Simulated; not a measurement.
Computed results, one entry a study.

**Al/Cu superlattice along [110] (48 atoms): cost and accuracy of settings**

The cell holds 48 atoms: 40 Al and 8 Cu. Cell: a = 8.100 Å, b = 5.728 Å, c = 16.546 Å, α = 90.0°, β = 90.0°, γ = 90.0°. It derives from Al and Cu. fcc lattice with in-plane constant 4.05 A; 5 periods of Al and 1 of Cu along [110], 2 x 2 in-plane cells; the two parts stretched along z by 1.0 and 0.8255; Al and Cu shuffled within 5.0 A of one interface; minimised with a classical potential (cell length normal to the plane free). Regions: Al, 40 atoms (35 Al and 5 Cu); Cu, 8 atoms (5 Al and 3 Cu). The structure's axis is c.

| Property | Result |
| --- | --- |
| method | Kohn-Sham DFT, PBE, PAW (set soft_2), plane waves (and 3 further levels or steps) |
| program | unnamed code |
| settings of one run | cutoff 420 eV, 2×3×1 k-mesh, Fermi-Dirac occupations, smearing width 0.1 eV |
| cost | 5 runs, 4.4 min in all on 4 threads of Intel Xeon Platinum 8488C (Sapphire Rapids), shared host (the runs of this entry) |
| notes | At 48 atoms the run with support functions medium takes roughly 6.8 times the time of plane waves (whose run also made extra analyses, so the like-for-like ratio is larger), in 25 SCF cycles against 10. 30 levels are partly filled, by over 2 % (on the run’s k-points), as in a metal. The host structure and its lattice constant were typed by rule, without a check against the phase diagram. |
| free energy per atom | -1552.1471 eV/atom |
| density | 3.434 g/cm³ |
| pressure | -1.957 GPa |
| r.m.s. force component | 0.1124 eV/Å |
| wall time of the 5 DFT runs | 4.4 min |

Tightening the reference moves its forces by 0.24 % with a cutoff of 500 eV, within the tolerance. No finished run tests a denser k-mesh on its own, so convergence there is open, and in a cell without a clear gap sampling can be the largest error. Of the other numerical variants, support functions medium (0.39 %) stays within 1 % of the reference. Among the changes of functional, dispersion, potentials or spin set against this reference, functional LDA moves the forces most, by 65 meV/Å r.m.s. (58 %).

[Hosts, paths, dates, database ids (printed as entryN), source tags and the programs' standing remarks are cut or masked in the printed files.]
